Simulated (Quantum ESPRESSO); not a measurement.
# Angle-resolved view of the (110) face of zinc-blende BN (18-atom slab), part 2 of 2

Aim: the bands that angle-resolved photoemission would see on the (110) face of zinc-blende BN (18-atom slab), and the vacuum level.

Quantum ESPRESSO 7.5; DFT, PBEsol, plane waves, ultrasoft GBRV pseudopotentials, scalar-relativistic.

So far, gap on the k-mesh (eV): step 2 (relaxation) 2.40; step 3 (self-consistent run) 2.40.

### 6. Bands by layer

The bands are solved at chosen points on the fixed potential, and their plane-wave coefficients give each state's share by layer.

File bands.in:

```
&control
  calculation = 'bands'
  prefix = 'pes'
  outdir = './tmp'
  pseudo_dir = './pp'
  verbosity = 'high'
/
&system
  ibrav = 0
  nat = 18
  ntyp = 2
  ecutwfc = 40.0
  ecutrho = 200.0
  occupations = 'smearing'
  nbnd = 50
  smearing = 'fd'
  degauss = 0.00147
/
&electrons
  conv_thr = 1.1e-07
  mixing_beta = 0.3
  electron_maxstep = 120
  mixing_mode = 'local-TF'
  diago_full_acc = .true.
/
ATOMIC_SPECIES
N 14.0070 n_pbesol_v1.2.uspp.F.UPF
B 10.8100 b_pbesol_v1.4.uspp.F.UPF
CELL_PARAMETERS angstrom
 2.556191030 0.000000000 0.000000000
 0.000000000 3.615001150 0.000000000
 0.000000000 0.000000000 24.524763950
ATOMIC_POSITIONS crystal
N 0.500000000 0.233975650 0.707589020
B 0.000000000 0.050227280 0.698932590
B 0.500000000 0.501847370 0.658088470
N 1.000000000 0.744371210 0.657111690
B 0.000000000 0.002179680 0.603456060
N 0.500000000 0.251076030 0.603866660
B 0.500000000 0.500000000 0.552114490
N 1.000000000 0.750000000 0.552114490
B 0.000000000 0.000000000 0.500000000
N 0.500000000 0.250000000 0.500000000
B 0.500000000 0.500000000 0.447885510
N 1.000000000 0.750000000 0.447885510
B 0.000000000 0.002179680 0.396543940
N 0.500000000 0.251076030 0.396133340
B 0.500000000 0.501847370 0.341911530
N 1.000000000 0.744371210 0.342888310
B 0.000000000 0.050227280 0.301067410
N 0.500000000 0.233975650 0.292410980
K_POINTS crystal
36
 0.50000000 0.00000000 0.00000000 1
 0.45000000 0.00000000 0.00000000 1
 0.40000000 0.00000000 0.00000000 1
 0.35000000 0.00000000 0.00000000 1
 0.30000000 0.00000000 0.00000000 1
 0.25000000 0.00000000 0.00000000 1
 ! [... 28 more points ...]
 0.50000000 0.12500000 0.00000000 1
 0.50000000 0.06250000 0.00000000 1
```

Run with:

```sh
$ OMP_NUM_THREADS=1 mpirun -n 4 pw.x -nk 4 -in bands.in > bands.out
```

Elapsed: 49 s, on 4 MPI ranks of Arm Neoverse V2, shared host; 3.3 min of CPU time.

A(k,E), total over k along the path and E. Zero: valence-band maximum.

Values in eV⁻¹, 12 rows by 16 columns, each cell a mean:
```
0.3 1.1 0.2 0.1 0.3 0.2 0.2 0.1 0.1 0.1 0.2 0.5 0.9 1.6 0.7 0.3
1.6 0.6 0.1 0.1 0.1 0.1 0.1 0.1 0.1 0.1 0.1 0.1 0.1 0.3 1.3 1.6
0.4 0.1 0.1 0.1 0.1 0.1 0.1 0.1 0.1 0.1 0.1 0.1 0.1 0.1 0.2 0.5
0.2 0.1 0.1 0.2 0.3 0.3 0.2 0.2 0.2 0.2 0.2 0.2 0.2 0.2 0.2 0.2
0.5 0.3 0.4 1.3 2.1 1.8 1.4 1.1 1.1 1.4 1.5 1.6 1.6 1.4 0.9 0.6
1.6 1.8 1.8 1.9 2.8 2.7 1.4 1.4 1.3 0.9 0.7 0.6 0.5 0.8 1.2 1.5
0.3 0.8 1.3 3.4 3.3 3.7 4.4 1.9 1.4 1.4 0.8 0.5 0.4 0.3 0.3 0.3
1.1 1.1 2.0 2.6 2.0 2.5 4.3 7.9 7.5 5.6 4.4 3.3 3.1 2.1 1.3 1.0
2.4 2.5 3.6 2.8 2.6 2.5 3.3 5.4 6.0 3.1 3.3 3.4 3.5 3.8 2.8 2.6
2.8 3.9 4.0 2.8 2.9 3.3 4.3 2.9 2.9 3.8 2.4 2.9 2.4 3.3 4.0 2.7
5.6 4.3 3.4 3.4 4.0 3.5 2.6 1.6 2.1 3.2 2.3 2.6 2.8 3.3 4.7 5.7
4.2 4.2 2.8 2.4 1.3 2.0 1.3 0.8 0.8 2.3 2.7 1.9 2.6 2.7 3.9 4.8
```
Columns: k along the path (Å⁻¹) from 0 to 4.20 (not evenly spaced); rows upwards: E (eV) from -6.37 to 3.96.

A(k,E), top over k along the path and E. Zero: valence-band maximum.

Ten even steps from '0' (0.02 eV⁻¹) to '9' (1.88 eV⁻¹), each cell a mean:
```
0003200000000000000000000012335410000
0023000000000000000000000000000252000
1340000000000000000000000000000014421
5300000000000000000000000000000000245
1000000000000000000000000000000000001
0000000000000000000000000000000000000
0000000000000000000000000000000000000
0000000000110000000000000000000000000
1100000134444443222234444455554432111
5532234432222233455543333222122345555
1234432112333211111100000000000001111
0001111144444431100000000000000000000
0001111233223455321222211100000000000
0011001321112346877665444332221100000
2111224433332234699854544333334433222
3443335332223333568752232344333343333
4444454212222345665664224332344444444
4444475443445565422265322234333443344
3333633345654554111125311234443334333
4324533456555431122223532232234555434
3335222343222320111123352013322223543
5444333320011101000001333122222333355
```
Columns: k along the path (Å⁻¹) from 0 to 4.20 (not evenly spaced); rows upwards: E (eV) from -6.37 to 3.96.

A(k,E), middle over k along the path and E. Zero: valence-band maximum.

Ten even steps from '_' (0.01 eV⁻¹) to '@' (3.66 eV⁻¹), each cell a mean:
```
__________________________________________________________________________
__________________________________________________________________________
__________________________________________________________________________
__________________________________________________________________________
__________________________________________________________________________
__________________________________________________________________________
__________________________________________________________________________
__________________________________________________________________________
__________________........________________________________________________
__________________::--::::..______________________________________________
________________::::::::----..____________________________________________
____________..::++==========**--..________________________________________
______........++::::::::::--==##**--::::::::::....________________________
____....__..::::..........::::--##@@@@@@%%##++++====------::..____________
::..____..--==::::::::::::..::::--##@@##++++++====--======++++--::::::::::
........--::--::::..::::::::::::==++**##++::::--::::----------==::........
......----==::............::::--++--::::++==..::==::::..::::----++::......
....--==----::::::::::::------==--......::++--..::::..::......::--==::....
::--++::==::..::::::::::::::--==..____....::==....::::::::::::::::++==--::
%%%%==----::::::------::::::--....::::::::..----..::--......::::::--####%%
%%++++++::....::::::....::--..__....__..::::..==::__..::........::--**@@%%
------++==--::....____..::::__..__________::....--....::::::::==++==::::--
```
Columns: k along the path (Å⁻¹) from 0 to 4.20 (not evenly spaced); rows upwards: E (eV) from -6.37 to 3.96.

Peaks of A(k,E) at the labelled points: for each region the eleven nearest the zero at most, each over 6 % of that point's highest, and the highest may be left out; weight and spread sum the levels within three half widths or 0.3 eV, so near peaks share levels. Peaks of the spectral function, the first 40 of 80 rows:

```csv
point,weight on,E (eV),A (1/eV),weight near the peak,rms spread of levels (eV)
X,total,-6.19,4.593,4,0.185
X,total,-5.33,7.666,9,0.309
X,total,-4.03,3.109,3,0.251
X,total,-3.65,2.696,4,0.445
X,total,-3.05,3.557,3,0.282
X,total,-0.51,3.023,2,0.058
X,total,2.43,3.189,2,0.028
X,top,-6.21,1.433,0.938,0.115
X,top,-5.03,0.896,0.776,0.214
X,top,-4.01,1,1.094,0.255
X,top,-3.65,0.951,1.341,0.411
X,top,-3.05,0.816,0.845,0.297
X,top,-0.51,1.356,0.908,0.058
X,top,2.43,1.41,0.894,0.028
X,middle,-5.81,3.216,4.209,0.266
X,middle,-5.35,3.796,4.512,0.29
X,middle,-4.25,0.72,0.371,0.123
X,middle,-3.03,1.284,0.767,0.023
Γ,total,-5.37,4.702,4,0.185
Γ,total,-4.51,4.777,4,0.21
Γ,total,-3.65,2.437,3,0.27
Γ,total,-3.09,3.858,4,0.357
Γ,total,-2.69,2.595,3,0.207
Γ,total,-1.33,4.272,5,0.355
Γ,total,-0.73,2.984,3,0.318
Γ,total,-0.45,3.087,4,0.296
Γ,total,-0.09,3.573,3,0.193
Γ,top,-4.99,1.072,1.93,0.393
Γ,top,-4.51,1.402,1.242,0.215
Γ,top,-3.65,0.499,0.628,0.262
Γ,top,-3.07,0.852,0.813,0.341
Γ,top,-2.69,0.531,0.63,0.198
Γ,top,-1.79,0.741,0.938,0.249
Γ,top,-1.29,0.961,1.133,0.358
Γ,top,-0.77,0.583,0.726,0.286
Γ,top,-0.07,1.136,0.772,0.116
Γ,middle,-5.33,1.459,1.062,0.131
Γ,middle,-4.51,1.428,0.983,0.154
Γ,middle,-3.65,0.853,0.945,0.279
Γ,middle,-3.09,1.104,1.186,0.366
```

States with weight above 0.08 nearest the zero at X of the zone, within the window kept, -6.7 to 4.0 eV (levels that the program groups as degenerate share a row):

```csv
E (eV),"weight, total","weight, top","weight, middle"
-4.89,1.00,0.20,0.27
-4.25,1.00,0.34,0.23
-3.99,1.00,0.34,0.14
-3.64,1.00,0.41,0.06
-3.06,1.00,0.25,0.30
-3.02,1.00,0.19,0.46
-0.57,1.00,0.46,0.03
-0.45,1.00,0.45,0.04
2.40,1.00,0.43,0.09
2.46,1.00,0.46,0.04
```

States with weight above 0.08 nearest the zero at Γ of the zone, within the window kept, -6.7 to 4.0 eV (levels that the program groups as degenerate share a row):

```csv
E (eV),"weight, total","weight, top","weight, middle"
-3.06,1.00,0.26,0.26
-2.65,1.00,0.19,0.24
-1.82,1.00,0.29,0.33
-1.55,1.00,0.17,0.52
-1.34,1.00,0.16,0.47
-1.23,1.00,0.32,0.26
-0.76,1.00,0.20,0.21
-0.46,1.00,0.05,0.65
-0.12,1.00,0.39,0.08
0.00,1.00,0.33,0.17
```

States with weight above 0.08 nearest the zero at Y of the zone, within the window kept, -6.7 to 4.0 eV (levels that the program groups as degenerate share a row):

```csv
E (eV),"weight, total","weight, top","weight, middle"
-2.72,1.00,0.12,0.56
-2.70,1.00,0.10,0.08
-2.61,1.00,0.29,0.33
-2.49,1.00,0.12,0.71
-2.46,1.00,0.06,0.71
-2.41,1.00,0.25,0.10
-2.38,1.00,0.05,0.40
-2.31,1.00,0.12,0.35
-0.40,1.00,0.46,0.02
-0.37,1.00,0.46,0.02
```

States with weight above 0.08 nearest the zero at S of the zone, within the window kept, -6.7 to 4.0 eV (levels that the program groups as degenerate share a row):

```csv
E (eV),"weight, total","weight, top","weight, middle"
-4.31,1.00,0.32,0.23
-3.65,1.00,0.24,0.23
-3.58,1.00,0.19,0.39
-3.54,1.00,0.30,0.33
-2.97,1.00,0.15,0.53
-2.72,1.00,0.08,0.64
-2.67,1.00,0.28,0.20
-2.46,1.00,0.16,0.42
-0.14,1.00,0.45,0.03
-0.04,1.00,0.44,0.04
```

### 7. Summary of results

```yaml
ionisation_potential: 6.71 eV
electron_affinity_kohn_sham: 4.31 eV
states_held_at_the_top: -0.04 eV at S (44 % on each face); -0.14 eV at S (45 % on each face); -0.37 eV at Y (46 % on each face); -0.40 eV at Y (46 % on each face)
```

What this shows: The valence top of the (110) face of zinc-blende BN (18-atom slab) lies 6.71 eV below the vacuum and the lowest empty level 4.31 eV. The gap on the path is indirect, from Γ to X. 7 levels of weight over 0.3 between −3.0 and 3.0 eV at the labelled points keep to the outer layers (over 36 % in the top region, under 6 % in the middle), as surface states do; of these the nearest to the zero is at -0.04 eV (S). At 21.2 eV the valence spectrum has its highest listed peaks within 10.8 eV at 0.3 eV (N 2p), 3.1 eV (N 2p), 4.1 eV (N 2p) and 8.5 eV (N 2p). At 1486.7 eV the valence spectrum has its highest listed peaks within 13 eV at 0.3 eV (N 2s), 3.1 eV (N 2p), 5.2 eV (mixed, N 2p leading), 7.2 eV (N 2s) and 8.5 eV (mixed, N 2s leading), and the deeper N 2s line at 15.4 eV is higher still. The shell named is the one with most of the intensity, cross sections included, not always the one with most states there. In the main run, from 1486.7 eV towards hard X-rays the N 2s share grows by 12 points, as its cross section falls more slowly with photon energy than those of the shells it gains on. The slab's own atoms span 10.2 Å, so bulk bands appear as a few quantum-well levels, and states of the two faces can mix. The affinity uses the Kohn–Sham gap, which is too small, so the true affinity is lower and the true ionisation potential usually higher.

[Logs are printed without paths, hosts, clocks, repeated set-up lines and the standing remarks that a program may print on its own settings, such as how far it seeks lower states.]

[Hosts, paths, dates, database ids (printed as entryN), source tags and the programs' standing remarks are cut or masked in the printed files.]

[Maps of the electrostatic potential energy from the unnamed code leave out the sawtooth potential of an applied field or a dipole correction, so their vacuum need not be flat; work functions include it.]
